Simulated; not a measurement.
# Simulated STM of Cu(110)-(3x1)-Pb surface alloy, part 2 of 2

Aim: Tersoff-Hamann images and vacuum spectra of Cu(110)-(3x1)-Pb surface alloy.

Plane-wave DFT, PBE, built-in PAW (the session's first sound run).

So far, work function, upper face (eV): step 2 (relaxing the slab) 4.12; step 3 (band densities for the images) 4.10.

### 4. Another functional: hamiltonian.xc = "r2scan"

This step: plane-wave DFT, r2SCAN, built-in PAW; Tersoff-Hamann images, but for the change named below.

The geometry is kept and the functional is r2SCAN; other changes against the main runs: but for the change named below files and cutoff 420 → 500.

File input.yaml:

```yaml
crystal:
  lattice:
    - [3.61, 0.0, 0.0]
    - [0.0, 7.6579664403, 0.0]
    - [0.0, 0.0, 22.6293109602]
  atoms:
    - { symbol: Cu, position: [0.0, 1.7e-09, 0.3756190374] }
    - { symbol: Cu, position: [0.0, 0.3333333317, 0.3756190374] }
    - { symbol: Cu, position: [0.0, 0.6666666667, 0.3756190374] }
    - { symbol: Cu, position: [0.5, 0.1666666667, 0.4320205665] }
    - { symbol: Cu, position: [0.5, 0.5000000017, 0.4320205665] }
    - { symbol: Cu, position: [0.5, 0.8333333317, 0.4320205665] }
    - { symbol: Cu, position: [0.0, -0.0013027349, 0.4881171869] }
    - { symbol: Cu, position: [0.0, 0.3346360683, 0.4881171869] }
    - { symbol: Cu, position: [0.0, 0.6666666667, 0.4904718006] }
    - { symbol: Cu, position: [0.5, 0.1666666667, 0.5457743012] }
    - { symbol: Cu, position: [0.5, 0.5004121339, 0.5470276872] }
    - { symbol: Cu, position: [0.5, 0.8329211994, 0.5470276872] }
    - { symbol: Cu, position: [0.0, 0.0052177431, 0.5983311991] }
    - { symbol: Cu, position: [0.0, 0.3281155903, 0.5983311991] }
    - { symbol: Pb, position: [0.0, 0.6666666667, 0.6345161079] }
kpoints:
  mp_grid: { grid: [16, 8, 1] }
hamiltonian:
  xc: r2scan
scf:
  occupations: { method: fermi_dirac, width: 0.05 }
  convergence: { dr2_threshold: 1.0e-09 }
  n_extra_bands: 30
efield:
  axis: 3
  dipole_correction: true
  ramp_position: 0.97
  ramp_width: 0.06
output:
  band_densities: [{ e_range: [-1.0, 0] }, { e_range: [0, 1.0] }]
  write_potential: true
  write_density: true
  volumetric_format: npy
```

Run with:

```
$ dft run input.yaml --threads 4 --pin off --max-ram 12288MiB --backend cpu --events-out ev --progress --plain --runs-dir out
```

Elapsed: 7.9 min, on 4 threads of Intel Xeon Platinum 8488C (Sapphire Rapids), shared host; peak memory 8 GiB; 31 min of CPU time.

This step gave:

| Property | Result |
| --- | --- |
| energy at zero smearing | -104752.5917 eV |
| work function, upper face | 4.191 eV |
| work function, lower face | 4.445 eV |
| dipole along the normal | 0.03881 e·Å |
| decay constant at -1 V | 1.171 Å⁻¹ |
| decay constant at +1 V | 1.083 Å⁻¹ |
| step between the vacuum levels | -0.2540 eV |

Tip height over the top atom over a1 and a2. Constant current at the density 5.415e-04 e/Å^3, sample bias -1 V.

Ten even steps from '_' (1.55 Å) to '@' (3.01 Å), each cell a mean:
```
==========--------::::::::::::::::::::--------========
++++++++++++========----------------========++++++++++
####************++++++++========++++++++************##
%%%%%%%%##########********************##########%%%%%%
@@@@@@%%%%%%%%%%%%####################%%%%%%%%%%%%@@@@
@@@@@@@@@@@@@@%%%%%%%%%%########%%%%%%%%%%@@@@@@@@@@@@
@@@@@@@@@@@@@@@@%%%%%%%%%%%%%%%%%%%%%%%%@@@@@@@@@@@@@@
@@@@@@@@@@@@@@@@%%%%%%%%%%%%%%%%%%%%%%%%@@@@@@@@@@@@@@
@@@@@@@@@@@@@@%%%%%%%%%%########%%%%%%%%%%@@@@@@@@@@@@
@@@@%%%%%%%%%%%%########################%%%%%%%%%%%%@@
%%%%%%%%##########********************##########%%%%%%
**************++++++++============++++++++************
++++++++++++========----------------========++++++++++
========----------::::::::::::::::::::----------======
------::::::::::........................::::::::::----
::::::::::::........________________........::::::::::
::::............________________________............::
................________________________..............
................________________________..............
::::::............____________________............::::
::::::::::::........________________........::::::::::
------::::::::::::....................::::::::::::----
```
Columns: a1 from 0 to 0.963; rows upwards: a2 from 0 to 0.967.

Tip height over the top atom over a1 and a2. Constant current at the density 5.625e-04 e/Å^3, sample bias +1 V.

Ten even steps from '0' (1.76 Å) to '9' (2.92 Å), each cell a mean:
```
555554443333222233334445555
666665555444444444455556666
777777666555555555566677777
888888777766666666777788888
999988888777777777788888999
999999988887777778888999999
999999998888877888889999999
999999998888877888889999999
999999988887777778888999999
999988888777777777788888999
888888777766666666777788888
777776666555555555566667777
666665555444433444455556666
555544443332222223334444555
444333322221111112222333344
333322221111000011112222333
222222111100000000111122222
222221111000000000011112222
222221111000000000011112222
222222111100000000111122222
333322221111000011112222333
444333332221111112223333344
```
Columns: a1 from 0 to 0.963; rows upwards: a2 from 0 to 0.967.

The work function comes to 4.19 eV, +0.09 eV from the first level.

### 5. Another functional: hamiltonian.xc = "rpbe"

This step: plane-wave DFT, RPBE, built-in PAW; Tersoff-Hamann images, but for the change named below.

The geometry is kept and the functional is RPBE; other changes against the main runs: but for the change named below files.

Edit input.yaml of step 4 so:

```diff
@@ -24,3 +24,3 @@
 hamiltonian:
-  xc: r2scan
+  xc: rpbe
 scf:
```

Elapsed: 3.5 min, on 4 threads; peak memory 5.7 GiB; 14 min of CPU time.

This step gave:

| Item | Value |
| --- | --- |
| energy at zero smearing | -104742.6917 eV |
| work function, upper face | 3.959 eV |
| work function, lower face | 4.273 eV |
| dipole along the normal | 0.04801 e·Å |
| decay constant at -1 V | 1.100 Å⁻¹ |
| decay constant at +1 V | 1.011 Å⁻¹ |
| step between the vacuum levels | -0.3143 eV |

Tip height over the top atom over a1 and a2. Constant current at the density 6.855e-04 e/Å^3, sample bias +1 V.

Ten even steps from '0' (1.66 Å) to '9' (2.95 Å):
```
5555544433322223334445555
6666555544433334445555666
7777666655544445556666777
8887777666655556666777788
8888887777666666777788888
9999888877777777778888999
9999998888777777888899999
9999999888887788888999999
9999999988887788889999999
9999999888887788888999999
9999998888777777888899999
9999888877777777778888999
8888887777666666777788888
8887777666655556666777788
7777666655544445556666777
6666555544433334445555666
5555544433322223334445555
4444433322211112223334444
3333332221110011122233333
3333222111000000111222333
2222221110000000011122222
2222221110000000011122222
2222221110000000011122222
2222221110000000011122222
3333222111000000111222333
3333332221110011122233333
4444433322211112223334444
```
Columns: a1 from 0 to 0.96; rows upwards: a2 from 0 to 0.963.

The work function comes to 3.96 eV, -0.15 eV from the first level.

### 6. The same run with other settings

This step: plane-wave DFT, PBE, built-in PAW; Tersoff-Hamann images.

A run with a changed input: it repeats the earlier run that gave the images with kpoints.mp_grid.grid from [16, 8, 1] to [4, 2, 1]; its output block differs too.

Edit input.yaml of step 5 so:

```diff
@@ -22,5 +22,5 @@
 kpoints:
-  mp_grid: { grid: [16, 8, 1] }
+  mp_grid: { grid: [4, 2, 1] }
 hamiltonian:
-  xc: rpbe
+  xc: pbe
 scf:
```

Wall time 27 s (4 threads); peak memory 2.1 GiB; 100 s of CPU time.

```
                                    quantity  this run  earlier run  difference
              work function, upper face (eV)     4.085        4.104      -0.020
              work function, lower face (eV)     4.416        4.449      -0.033
               dipole along the normal (e·Å)   0.05061      0.05263     -0.0020
                decay constant at -1 V (Å⁻¹)     1.094        1.125      -0.031
corrugation at -1 V, setpoint from 2.5 Å (Å)     1.359        1.504       -0.14
                decay constant at +1 V (Å⁻¹)     1.056        1.043       0.013
corrugation at +1 V, setpoint from 2.5 Å (Å)     1.321        1.270       0.050
```

What moves beyond 0.01 in its unit (for the dipole 0.5 % and 5e-5 e·Å, for corrugations under 0.1 Å a tenth of their size): corrugation at -1 V, setpoint from 2.5 Å (-0.145 Å), dipole along the normal (-0.00202 e·Å), corrugation at +1 V, setpoint from 2.5 Å (+0.0503 Å), work function, lower face (-0.0327 eV) and decay constant at -1 V (-0.0312 Å⁻¹), among others.

The change shows in the results, which are not taken further.

### 7. A changed input

An input spoilt on purpose, to show how the run answers: it repeats the earlier run that gave the images with basis.ecutwfc to 520 ev, and scf.max_iter set to 80; its output block differs too.

Edit input.yaml of step 6 so:

```diff
@@ -22,3 +22,3 @@
 kpoints:
-  mp_grid: { grid: [4, 2, 1] }
+  mp_grid: { grid: [16, 8, 1] }
 hamiltonian:
@@ -29,2 +29,3 @@
   n_extra_bands: 30
+  max_iter: 80
 efield:
@@ -39 +40,3 @@
   volumetric_format: npy
+basis:
+  ecutwfc: "520 ev"
```

Wall time 0.03 s (4 threads); peak memory 0.032 GiB.

The program refused the input before any cycle.

The program's message: “Error: YAML parse error: error: line 42 column 12: unknown unit factor `ev` — a unit is read by its exact case: `eV` is a unit here, `ev` is not”

The fault put into the input: a cutoff in the wrong unit.

### 8. What came out

- work function: 4.10 eV
- filled states, sample bias -0.3 V, setpoint the mean density at 4 Å: corrugation 1.2 Å, highest over Pb
- filled states, sample bias -1 V, setpoint the mean density at 2.5 Å: corrugation 1.5 Å, highest over Pb
- filled states, sample bias -1 V, setpoint the mean density at 4 Å: corrugation 1.1 Å, highest over Pb
- filled states, sample bias -2 V, setpoint the mean density at 2.5 Å: corrugation 1.3 Å, highest over Pb
- filled states, sample bias -2 V, setpoint the mean density at 4 Å: corrugation 1.00 Å, highest over Pb
- empty states, sample bias +0.3 V, setpoint the mean density at 2.5 Å: corrugation 1.3 Å, highest over Pb
- empty states, sample bias +0.3 V, setpoint the mean density at 4 Å: corrugation 0.83 Å, highest over Pb
- empty states, sample bias +1 V, setpoint the mean density at 2.5 Å: corrugation 1.3 Å, highest over Pb
- empty states, sample bias +1 V, setpoint the mean density at 4 Å: corrugation 0.85 Å, highest over Pb
- empty states, sample bias +2 V, setpoint the mean density at 2.5 Å: corrugation 1.2 Å, highest over Pb
- empty states, sample bias +2 V, setpoint the mean density at 4 Å: corrugation 0.89 Å, highest over Pb

The bright spots lie over Pb in the filled states and over Pb in the empty states, with corrugations from 0.83 to 1.5 Å. Between 3 and 5 Å the density falls as exp(−2κz) with κ from 0.91 to 1.16 Å⁻¹, so the current drops by a factor of 6.1 to 10 per ångström. The Tersoff-Hamann model takes an s-wave tip and leaves out forces between tip and sample. Images nearer than 3 Å are at the edge of what it can describe. The in-plane cell was held at the value typed in, not relaxed. Spin-orbit coupling is left out, which matters for the bands of elements this heavy.

[Logs are printed without paths, hosts, clocks, repeated set-up lines and the standing remarks that a program may print on its own settings, such as how far it seeks lower states.]

[Hosts, paths, dates, database ids (printed as entryN), source tags and the programs' standing remarks are cut or masked in the printed files.]
